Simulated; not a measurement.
# How the conductance of TiC/AlN/NbN changes with thickness, part 2 of 8

Wanted: T(E), the conductance and its decay constant for TiC/AlN/NbN. The lower electrode is TiC rock salt(001), the upper one NbN rock salt(001); the barrier is AlN zinc blende(001) (N and Al faces). In the first transport cell, after relaxation, the nearest pair of electrode and barrier is Ti–N at 2.26 Å, at a slant, at the lower face and N–Al at 3.25 Å, at a slant, at the upper one. All share a net of side 3.087 Å, which strains the lower electrode by +0.8 %, the upper one by -1.2 % and the barrier by -0.8 %, against typed lattice constants near PBE's. The first steps treat the bulk electrodes alone.

PBE DFT, plane waves, PAW files (the session's first sound run).

So far: Starting point; The strained electrode, electrode TiC rock salt(001).

## (3) Layer spacing of the electrode, electrode NbN rock salt(001)

System of this step: NbN. It takes space group I4/mmm (No. 139, tetragonal). The conventional cell has a = 3.087 Å, b = 3.087 Å, c = 4.458 Å, α = 90.00°, β = 90.00°, γ = 90.00°. Nearest to N lie 6 Nb at 2.18 to 2.23 Å. Nearest to Nb lie 6 N at 2.18 to 2.23 Å. Farther neighbours and most contacts between anions are not listed.

The electrode is held to the junction's net and relaxed along the normal; its spacing is used for the ideal lead layers.

File input.yaml:

```yaml
crystal:
  lattice:
    - [3.087, 0.0, 0.0]
    - [0.0, 3.087, 0.0]
    - [0.0, 0.0, 4.4580259131]
  atoms:
    - { symbol: "N", position: [0.0, 0.0, 0.0] }
    - { symbol: Nb, position: [0.5, 0.5, 0.0] }
    - { symbol: "N", position: [0.5, 0.5, 0.5] }
    - { symbol: Nb, position: [0.0, 0.0, 0.5] }
kpoints:
  mp_grid: { grid: [12, 12, 7] }
scf:
  occupations: { method: fermi_dirac, width: 0.1 }
  max_iter: 150
hamiltonian:
  xc: pbe
relax:
  f_tol: 0.01
  max_steps: 40
  cell: { fix: [a, b, angles] }
```

Command:

```bash
dft run input.yaml --threads 4 --pin off --max-ram 12288MiB --backend cpu --events-out ev --progress --plain --runs-dir out
```

Numbers of over 12 decimals in the logs are rounded to 6 here.

Output:

```text
[...]
Crystal: 4 atoms, lattice volume = 42.483 Å³
Basis set: ecut = 420 eV, 831 PW (Γ), exchange–correlation on 48×48×60 points (8 copies of the dense FFT grid, shifted against one another)
Bands: 22, of which v1, the nominal top of the filled ones, is band 18 counted from 1 (17 counted from 0)
Symmetry: 32 space group operations
[...]
k-points: 112 of 1008
[...]
SCF iter   1: F=—  HF=-9876.426005 eV  |F-HF|=—  |Δ(HF+E_count)|=         —  Δρ=1.84e-3  dr2=5.15e-4  ethr=1.77e-3  ⟨swp⟩=5.1  Hψ=23305  notcnv=0
automatic band count: the SCF goes on with 26 bands, as 22 were too few: the levels above may hold too much charge
[...]
SCF iter   2: F=—  HF=-9876.425784 eV  |F-HF|=—  |Δ(HF+E_count)|=   2.21e-4  Δρ=1.11e-3  dr2=2.14e-4  ethr=1.43e-6  ⟨swp⟩=2.1  Hψ=5306  notcnv=0
[...]
SCF iter   6: F=-9876.426175 eV  HF=-9876.426175 eV  |F-HF|=6.55e-10  |Δ(HF+E_count)|=   1.46e-8  Δρ=1.98e-6  dr2=8.51e-10  ethr=5.56e-11  ⟨swp⟩=2.0  Hψ=8546  notcnv=0
SCF 1 converged in 6 iterations: F = -9876.426175 eV  dr2 = 8.51e-10
[...]
relax step   1: F+E_penalty+E_count = -9876.42617524 eV  Δ(F+E_penalty+E_count) = +0.000e0 eV  max|allowed force component| = 4.844e-30 eV/Å  Δτ_max = 0.0000 Å  P = +5.881 GPa  Ω = 42.483 Å³  fix = [a, b, alpha, beta, gamma]  reactions: a +9.633, b +9.633 GPa  (6 SCF iters, dr2 threshold 1.00e-7 eV, accepted)
Crystal: 4 atoms, lattice volume = 42.376 Å³
Bands: 26, of which v1, the nominal top of the filled ones, is band 18 counted from 1 (17 counted from 0)
[...]
SCF iter   6: F=-9876.427007 eV  HF=-9876.427007 eV  |F-HF|=0.00e0  |Δ(HF+E_count)|=  1.56e-10  Δρ=1.83e-7  dr2=9.95e-12  ethr=1.00e-12  ⟨swp⟩=1.0  Hψ=7099  notcnv=0
SCF 2 converged in 6 iterations: F = -9876.427007 eV  dr2 = 9.95e-12
relax step   2: F+E_penalty+E_count = -9876.42700726 eV  Δ(F+E_penalty+E_count) = -8.320e-4 eV  max|allowed force component| = 9.861e-31 eV/Å  Δτ_max = 0.0000 Å  P = +6.660 GPa  Ω = 42.376 Å³  energy of the carried Pulay correction = +2.835e-4 eV  fix = [a, b, alpha, beta, gamma]  reactions: a +9.991, b +9.991 GPa  (6 SCF iters, dr2 threshold 4.00e-7 eV, accepted)
[...]
SCF iter   9: F=-9876.426735 eV  HF=-9876.426735 eV  |F-HF|=3.64e-12  |Δ(HF+E_count)|=  5.46e-12  Δρ=2.27e-10  dr2=1.51e-17  ethr=1.00e-12  ⟨swp⟩=1.1  Hψ=6288  notcnv=0
SCF 3 converged in 9 iterations: F = -9876.426735 eV  dr2 = 1.51e-17
relax step   3: F+E_penalty+E_count = -9876.42673545 eV  Δ(F+E_penalty+E_count) = +2.718e-4 eV  max|allowed force component| = 4.622e-30 eV/Å  Δτ_max = 0.0000 Å  P = +6.650 GPa  Ω = 42.376 Å³  fix = [a, b, alpha, beta, gamma]  reactions: a +9.984, b +9.984 GPa  stress off target by 1.70e-2 GPa on what of the cell is left free  SCF on the basis re-selected at this cell (its energy is not comparable with the rows above)  (9 SCF iters)
basis re-selected at this cell: Δ(F+E_penalty+E_count) = +2.718e-4 eV, ΔP = -0.010 GPa vs the last step (what re-selecting the basis moved, of the pressure what is left beyond the Pulay correction that the steps carried, after the strain that the cell walked since its last selection, with what the two solves' SCF thresholds leave and, on support functions, any second-order correction that the steps lacked; it is no m [...]
SCF converged after 9 iterations
Free energy (F): -9876.426735 eV
[...]
Internal energy: -9876.366860 eV  (E = F + TS)
E sigma→0 (E₀):  -9876.396798 eV
Entropy (-TS):   -0.059875 eV (-14.969 meV/atom)
Fermi energy:    20.603508 eV
[...]
--- Stress (GPa, compression-positive) ---
        9.983860       0.000000       0.000000
        0.000000       9.983860       0.000000
        0.000000       0.000000      -0.017012
  P = ⅓ Tr σ = 6.6502 GPa (66.502 kbar)
--- Relaxed structure (2 steps of the walk, 2 accepted, 1 SCFs on fresh bases) ---
[...]
cell:  # Å, volume = 42.3755 Å³
    - [3.087, 0, 0.0]
    - [0, 3.087, 0.0]
    - [0.0, 0.0, 4.446742]
  atoms:
    - { symbol: N, position: [0.0, 0.0, 0.0] }
    - { symbol: Nb, position: [0.5, 0.5, 0.0] }
    - { symbol: N, position: [0.5, 0.5, 0.5] }
    - { symbol: Nb, position: [0.0, 0.0, 0.5] }
```

The job ended after 5 s (4 threads of Arm Neoverse V2, shared host; peak memory 0.4 GiB).

Relaxation path:

```
step  energy less that of the first step (eV)  largest force component (eV/Å)  pressure (GPa)  volume (Å³)
   1                                   0.0000                          0.0000            5.88        42.48
   2                                  -0.0008                          0.0000            6.66        42.38
  3*                                  -0.0006                          0.0000            6.65        42.38
```

Relaxation steps marked * repeat the geometry before them on a plane-wave basis chosen anew for their cell, so energy and pressure can jump there.

Forces are held to the 32 operations that the run works with; a distortion that breaks them can't arise in this run.

```
conventional cell, symmetrised  before  after  change
                         a (Å)   3.087  3.087  +0.0 %
                         b (Å)   3.087  3.087  +0.0 %
                         c (Å)   4.458  4.447  -0.3 %
              volume (Å³/atom)   10.62  10.59  -0.3 %
```

The relaxed structure:

```xyz
4
Lattice="3.0870 0.0000 0.0000 0.0000 3.0870 0.0000 0.0000 0.0000 4.4467" Properties=species:S:1:pos:R:3 pbc="T T T"
N     0.0000    0.0000    0.0000
Nb    1.5435    1.5435    0.0000
N     1.5435    1.5435    2.2234
Nb    0.0000    0.0000    2.2234
```

This step gave:

```yaml
free_energy: -9876.4267 eV
fermi_energy: 20.60 eV
pressure: 6.650 GPa
```

## (4) Relaxing the interfaces

System of this step: TiC/AlN/NbN. The cell holds 24 atoms: 4 C, 4 Ti, 8 N, 4 Al and 4 Nb. Cell: a = 3.087 Å, b = 3.087 Å, c = 41.127 Å, α = 90.0°, β = 90.0°, γ = 90.0°. Vacuum lies along c.

Tunnelling depends exponentially on distance, so the interfaces are relaxed first. A short slab in vacuum serves: only the barrier and the layers next to it are taken over, and later cells can add or drop layers in the barrier's middle. The dipole correction removes the field that unlike faces would set up across the vacuum.

File input.yaml:

```yaml
crystal:
  lattice:
    - [3.087, 0.0, 0.0]
    - [0.0, 3.087, 0.0]
    - [0.0, 0.0, 41.1270170294]
  atoms:
    - { symbol: C, position: [0.5, 0.5, 0.1945193349] }
    - { symbol: Ti, position: [0.0, 0.0, 0.1945193349] }
    - { symbol: C, position: [0.0, 0.0, 0.2468575085] }
    - { symbol: Ti, position: [0.5, 0.5, 0.2468575085] }
    - { symbol: C, position: [0.5, 0.5, 0.2991956821] }
    - { symbol: Ti, position: [0.0, 0.0, 0.2991956821] }
    - { symbol: C, position: [0.0, 0.0, 0.3515338557] }
    - { symbol: Ti, position: [0.5, 0.5, 0.3515338557] }
    - { symbol: "N", position: [0.5, 0.0, 0.3949426752] }
    - { symbol: Al, position: [0.5, 0.5, 0.4218351308] }
    - { symbol: "N", position: [0.0, 0.5, 0.4487275863] }
    - { symbol: Al, position: [0.0, 0.0, 0.4756200419] }
    - { symbol: "N", position: [0.5, 0.0, 0.5025124975] }
    - { symbol: Al, position: [0.5, 0.5, 0.5294049531] }
    - { symbol: "N", position: [0.0, 0.5, 0.5562974086] }
    - { symbol: Al, position: [0.0, 0.0, 0.5831898642] }
    - { symbol: "N", position: [0.5, 0.0, 0.6428858709] }
    - { symbol: Nb, position: [0.0, 0.5, 0.6428858709] }
    - { symbol: "N", position: [0.0, 0.5, 0.6970841356] }
    - { symbol: Nb, position: [0.5, 0.0, 0.6970841356] }
    - { symbol: "N", position: [0.5, 0.0, 0.7512824003] }
    - { symbol: Nb, position: [0.0, 0.5, 0.7512824003] }
    - { symbol: "N", position: [0.0, 0.5, 0.8054806651] }
    - { symbol: Nb, position: [0.5, 0.0, 0.8054806651] }
kpoints:
  mp_grid: { grid: [8, 8, 1] }
scf:
  occupations: { method: fermi_dirac, width: 0.1 }
  max_iter: 150
hamiltonian:
  xc: pbe
efield:
  axis: 3
  dipole_correction: true
relax:
  f_tol: 0.04
  max_steps: 60
output:
  forces: true
```

Output:

```text
[...]
Crystal: 24 atoms, lattice volume = 391.923 Å³
Basis set: ecut = 420 eV, 7713 PW (Γ), exchange–correlation on 48×48×576 points (8 copies of the dense FFT grid, shifted against one another)
Bands: 108, of which v1, the nominal top of the filled ones, is band 84 counted from 1 (83 counted from 0)
Symmetry: 4 space group operations
[...]
k-points: 25 of 64
[...]
SCF iter   1: F=—  HF=-34450.960256 eV  |F-HF|=—  |Δ(HF+E_count)|=         —  Δρ=1.07e-2  dr2=1.64e1  ethr=1.77e-3  p=0.027 e·Å  D=1.24e-2 V/Å  ΔV_dip=-0.51 eV  dr2_dipole=1.67e1  V_vac-E_F(+/−)=3.48/3.98 eV  ⟨swp⟩=8.8  Hψ=13095  notcnv=0  defer=2
efield: sawtooth ramp at fractional position 0.9500 (placed from the atoms, in the widest stretch of the axis that holds none; the zero of the levels goes with the place), width 0.1000; the density the first Hamiltonian is built on has a dipole p = 0.027 e·Å; the dipole correction subtracts the counter field D = 1.24e-2 V/Å, which shifts the + side's vacuum level by -0.51 eV against the − side's; the planar-averaged density in the ramp window peaks in size at 9.5e-5 e/Å³
[...]
SCF iter   2: F=—  HF=-34450.844195 eV  |F-HF|=—  |Δ(HF+E_count)|=   1.16e-1  Δρ=5.11e-3  dr2=4.73e-1  ethr=1.77e-3  p=0.039 e·Å  D=1.80e-2 V/Å  ΔV_dip=-0.74 eV  dr2_dipole=3.78e-1  V_vac-E_F(+/−)=3.25/3.99 eV  ⟨swp⟩=2.5  Hψ=3566  notcnv=0  defer=24
[...]
SCF iter   7: F=-34450.827500 eV  HF=-34450.827514 eV  |F-HF|=1.46e-5  |Δ(HF+E_count)|=   7.40e-6  Δρ=3.10e-5  dr2=1.68e-5  ethr=2.38e-8  p=0.039 e·Å  D=1.81e-2 V/Å  ΔV_dip=-0.75 eV  dr2_dipole=1.81e-6  V_vac-E_F(+/−)=3.25/4.00 eV  ⟨swp⟩=4.1  Hψ=8178  notcnv=0
WARN: efield: at this solve's end the planar-averaged density reaches 3.74e-5 e/Å³ inside the ramp window [0.9257, 0.0743] (bound 1e-5 e/Å³); the window's nearer edge stands 4.94 Å from this solve's nearest atom along the axis. Its work functions, free energy, forces, stress, dipole, levels and responses can be off, and this figure does not tell by how much. A short vacuum, a low `basis.ecutwfc` or `basis.ecutrho_ratio` and negative occupations (`scf.occupations.method`) can put density there. See the manual's quickstart, § The vacuum guard
SCF 1 converged in 7 iterations: F = -34450.827500 eV  dr2 = 1.68e-5
[...]
relax step   1: F+E_penalty+E_count = -34450.82749955 eV  Δ(F+E_penalty+E_count) = +0.000e0 eV  max|allowed force component| = 2.382e0 eV/Å  Δτ_max = 0.0000 Å  (7 SCF iters, dr2 threshold 4.00e-5 eV, accepted)
[...]
SCF iter   1: F=—  HF=-34451.914686 eV  |F-HF|=—  |Δ(HF+E_count)|=         —  Δρ=1.51e-2  dr2=5.60e0  ethr=3.10e-3  p=0.039 e·Å  D=1.81e-2 V/Å  ΔV_dip=-0.75 eV  dr2_dipole=1.86e0  V_vac-E_F(+/−)=3.28/4.02 eV  ⟨swp⟩=5.6  Hψ=8403  notcnv=0  defer=7
efield: sawtooth ramp at fractional position 0.9500 (handed on by an earlier solve), width 0.1000; the density the first Hamiltonian is built on has a dipole p = 0.039 e·Å; the dipole correction subtracts the counter field D = 1.81e-2 V/Å, which shifts the + side's vacuum level by -0.75 eV against the − side's; the planar-averaged density in the ramp window peaks in size at 3.4e-5 e/Å³
[...]
SCF iter   2: F=—  HF=-34451.728156 eV  |F-HF|=—  |Δ(HF+E_count)|=   1.87e-1  Δρ=8.63e-3  dr2=7.88e-1  ethr=3.10e-3  p=0.072 e·Å  D=3.34e-2 V/Å  ΔV_dip=-1.37 eV  dr2_dipole=3.77e-1  V_vac-E_F(+/−)=3.19/4.56 eV  ⟨swp⟩=2.3  Hψ=4553  notcnv=0  defer=29
[...]
SCF iter   7: F=-34451.631946 eV  HF=-34451.631985 eV  |F-HF|=3.89e-5  |Δ(HF+E_count)|=   1.44e-5  Δρ=9.96e-5  dr2=6.01e-5  ethr=5.95e-8  p=0.075 e·Å  D=3.49e-2 V/Å  ΔV_dip=-1.43 eV  dr2_dipole=2.60e-6  V_vac-E_F(+/−)=2.97/4.40 eV  ⟨swp⟩=3.1  Hψ=10539  notcnv=0
SCF 2 converged in 7 iterations: F = -34451.631946 eV  dr2 = 6.01e-5
relax step   2: F+E_penalty+E_count = -34451.63194580 eV  Δ(F+E_penalty+E_count) = -8.044e-1 eV  max|allowed force component| = 6.970e-1 eV/Å  Δτ_max = 0.1941 Å  (7 SCF iters, dr2 threshold 1.00e-4 eV, accepted)
[...]
SCF iter   7: F=-34451.747365 eV  HF=-34451.747378 eV  |F-HF|=1.30e-5  |Δ(HF+E_count)|=   3.72e-6  Δρ=5.65e-5  dr2=1.86e-5  ethr=1.81e-8  p=0.061 e·Å  D=2.83e-2 V/Å  ΔV_dip=-1.16 eV  dr2_dipole=3.36e-7  V_vac-E_F(+/−)=3.19/4.35 eV  ⟨swp⟩=5.0  Hψ=8712  notcnv=0
SCF 3 converged in 7 iterations: F = -34451.747365 eV  dr2 = 1.86e-5
relax step   3: F+E_penalty+E_count = -34451.74736459 eV  Δ(F+E_penalty+E_count) = -1.154e-1 eV  max|allowed force component| = 4.537e-1 eV/Å  Δτ_max = 0.1927 Å  (7 SCF iters, dr2 threshold 3.04e-5 eV, accepted)
[...]
relax step   4: F+E_penalty+E_count = -34451.78984016 eV  Δ(F+E_penalty+E_count) = -4.248e-2 eV  max|allowed force component| = 2.403e-1 eV/Å  Δτ_max = 0.1419 Å  (8 SCF iters, dr2 threshold 1.76e-5 eV, accepted)
[...]
relax step   5: F+E_penalty+E_count = -34451.79725782 eV  Δ(F+E_penalty+E_count) = -7.418e-3 eV  max|allowed force component| = 2.243e-1 eV/Å  Δτ_max = 0.0467 Å  (6 SCF iters, dr2 threshold 1.62e-5 eV, accepted)
[...]
relax step   6: F+E_penalty+E_count = -34451.80260308 eV  Δ(F+E_penalty+E_count) = -5.345e-3 eV  max|allowed force component| = 4.897e-2 eV/Å  Δτ_max = 0.0260 Å  (6 SCF iters, dr2 threshold 1.41e-5 eV, accepted)
SCF iter   1: F=—  HF=-34451.802609 eV  |F-HF|=—  |Δ(HF+E_count)|=         —  Δρ=5.55e-4  dr2=4.93e-3  ethr=5.84e-5  p=0.063 e·Å  D=2.91e-2 V/Å  ΔV_dip=-1.20 eV  dr2_dipole=1.65e-4  V_vac-E_F(+/−)=3.20/4.39 eV  ⟨swp⟩=2.0  Hψ=4051  notcnv=0  defer=41
[...]
SCF iter   8: F=-34451.802766 eV  HF=-34451.802766 eV  |F-HF|=2.48e-8  |Δ(HF+E_count)|=   5.63e-8  Δρ=1.66e-6  dr2=2.17e-8  ethr=5.95e-11  p=0.063 e·Å  D=2.91e-2 V/Å  ΔV_dip=-1.20 eV  dr2_dipole=3.14e-10  V_vac-E_F(+/−)=3.20/4.39 eV  ⟨swp⟩=4.0  Hψ=7843  notcnv=0
SCF 7 converged in 8 iterations: F = -34451.802766 eV  dr2 = 2.17e-8
relax step   7: F+E_penalty+E_count = -34451.80276585 eV  Δ(F+E_penalty+E_count) = -1.628e-4 eV  max|allowed force component| = 8.281e-3 eV/Å  Δτ_max = 0.0060 Å  (8 SCF iters, accepted)
SCF converged after 8 iterations
Free energy (F): -34451.802766 eV
[...]
Internal energy: -34451.571644 eV  (E = F + TS)
E sigma→0 (E₀):  -34451.687205 eV
Entropy (-TS):   -0.231122 eV (-9.630 meV/atom)
Fermi energy:    8.077101 eV
Dipole field:    D = 0.029154 V/Å  (p = 0.063144 e·Å, saw-weighted, corrected)
Work function:   Φ+ = 3.1946 eV   Φ− = 4.3936 eV
Levels:          The Fermi level and band energies are counted from a zero that moves with the ramp; work functions are not
[...]
--- Forces (eV/Å), atoms counted from 1 ---
  atom   1  C      0.00000000     0.00000000     0.00009824
  atom   2  Ti     0.00000000     0.00000000    -0.00084950
  atom   3  C      0.00000000     0.00000000    -0.00055393
  atom   4  Ti     0.00000000     0.00000000    -0.00047531
  atom   5  C      0.00000000     0.00000000    -0.00124841
  atom   6  Ti     0.00000000     0.00000000     0.00115956
  atom   7  C      0.00000000     0.00000000    -0.00361894
  atom   8  Ti     0.00000000     0.00000000    -0.00083136
  atom   9  N      0.00000000     0.00000000     0.00655719
  atom  10  Al     0.00000000     0.00000000    -0.00828310
  atom  11  N      0.00000000     0.00000000     0.00784018
  atom  12  Al     0.00000000     0.00000000    -0.00466842
  atom  13  N      0.00000000     0.00000000    -0.00037490
  atom  14  Al     0.00000000     0.00000000     0.00474193
  atom  15  N      0.00000000     0.00000000    -0.00180141
  atom  16  Al     0.00000000     0.00000000     0.00126509
  atom  17  N      0.00000000     0.00000000    -0.00444411
  atom  18  Nb     0.00000000     0.00000000     0.00122081
  atom  19  N      0.00000000     0.00000000     0.00138166
  atom  20  Nb     0.00000000     0.00000000     0.00036597
  atom  21  N      0.00000000     0.00000000     0.00546556
  atom  22  Nb     0.00000000     0.00000000    -0.00195641
  atom  23  N      0.00000000     0.00000000     0.00135303
  atom  24  Nb     0.00000000     0.00000000    -0.00239441
  max |Σ_I F_I| component: 5.10e-5 eV/Å
--- Relaxed structure (7 steps of the walk, 7 accepted, 0 SCFs on fresh bases) ---
  F+E_penalty+E_count = -34451.80276585 eV   max|allowed force component| = 8.281e-3 eV/Å
  atoms:
    - { symbol: C, position: [0.5, 0.5, 0.191021] }
    - { symbol: Ti, position: [0.0, 0.0, 0.193817] }
    - { symbol: C, position: [0.0, 0.0, 0.244121] }
    - { symbol: Ti, position: [0.5, 0.5, 0.244699] }
    - { symbol: C, position: [0.5, 0.5, 0.296507] }
    - { symbol: Ti, position: [0.0, 0.0, 0.296248] }
    - { symbol: C, position: [0.0, 0.0, 0.347469] }
    - { symbol: Ti, position: [0.5, 0.5, 0.348886] }
    - { symbol: N, position: [0.5, 0.0, 0.388860] }
    - { symbol: Al, position: [0.5, 0.5, 0.416211] }
    - { symbol: N, position: [0.0, 0.5, 0.443370] }
    - { symbol: Al, position: [0.0, 0.0, 0.470285] }
    - { symbol: N, position: [0.5, 0.0, 0.497325] }
    - { symbol: Al, position: [0.5, 0.5, 0.524240] }
    - { symbol: N, position: [0.0, 0.5, 0.551243] }
    - { symbol: Al, position: [0.0, 0.0, 0.579180] }
    - { symbol: N, position: [0.5, 0.0, 0.648755] }
    - { symbol: Nb, position: [0.0, 0.5, 0.650540] }
    - { symbol: N, position: [0.0, 0.5, 0.706315] }
    - { symbol: Nb, position: [0.5, 0.0, 0.700989] }
    - { symbol: N, position: [0.5, 0.0, 0.758508] }
    - { symbol: Nb, position: [0.0, 0.5, 0.762468] }
    - { symbol: N, position: [0.0, 0.5, 0.818774] }
    - { symbol: Nb, position: [0.5, 0.0, 0.810378] }
```

Elapsed: 3.3 min, on 4 threads; peak memory 1.7 GiB.

Relaxation path:

```
step  energy less that of the first step (eV)  largest force component (eV/Å)
   1                                   0.0000                          2.3817
   2                                  -0.8044                          0.6970
   3                                  -0.9199                          0.4537
   4                                  -0.9623                          0.2403
   5                                  -0.9698                          0.2243
   6                                  -0.9751                          0.0490
   7                                  -0.9753                          0.0083
```

The run keeps the 4 symmetry operations that it works with, so distortions that break them were not tested.

The atoms that moved most (Å):

```
atom     dx     dy      dz  length
 N23  0.000  0.000   0.547   0.547
Nb22  0.000  0.000   0.460   0.460
 N19  0.000  0.000   0.380   0.380
Nb18  0.000  0.000   0.315   0.315
 N21  0.000  0.000   0.297   0.297
  N9  0.000  0.000  -0.250   0.250
 N17  0.000  0.000   0.241   0.241
Al10  0.000  0.000  -0.231   0.231
```

This step gave:

```
free energy  : -34451.8028 eV
Fermi energy : 8.077 eV
```

The largest force component on a free atom ends at 0.0083 eV/Å. At one or more of this run's solves the program warned of density in the dipole ramp over its bound, where dipole, forces and levels can be off.

(Continued in part 3 of 8.)

[Logs are printed without paths, hosts, clocks, repeated set-up lines and the standing remarks that a program may print on its own settings, such as how far it seeks lower states.]

[Hosts, paths, dates, database ids (printed as entryN), source tags and the programs' standing remarks are cut or masked in the printed files.]
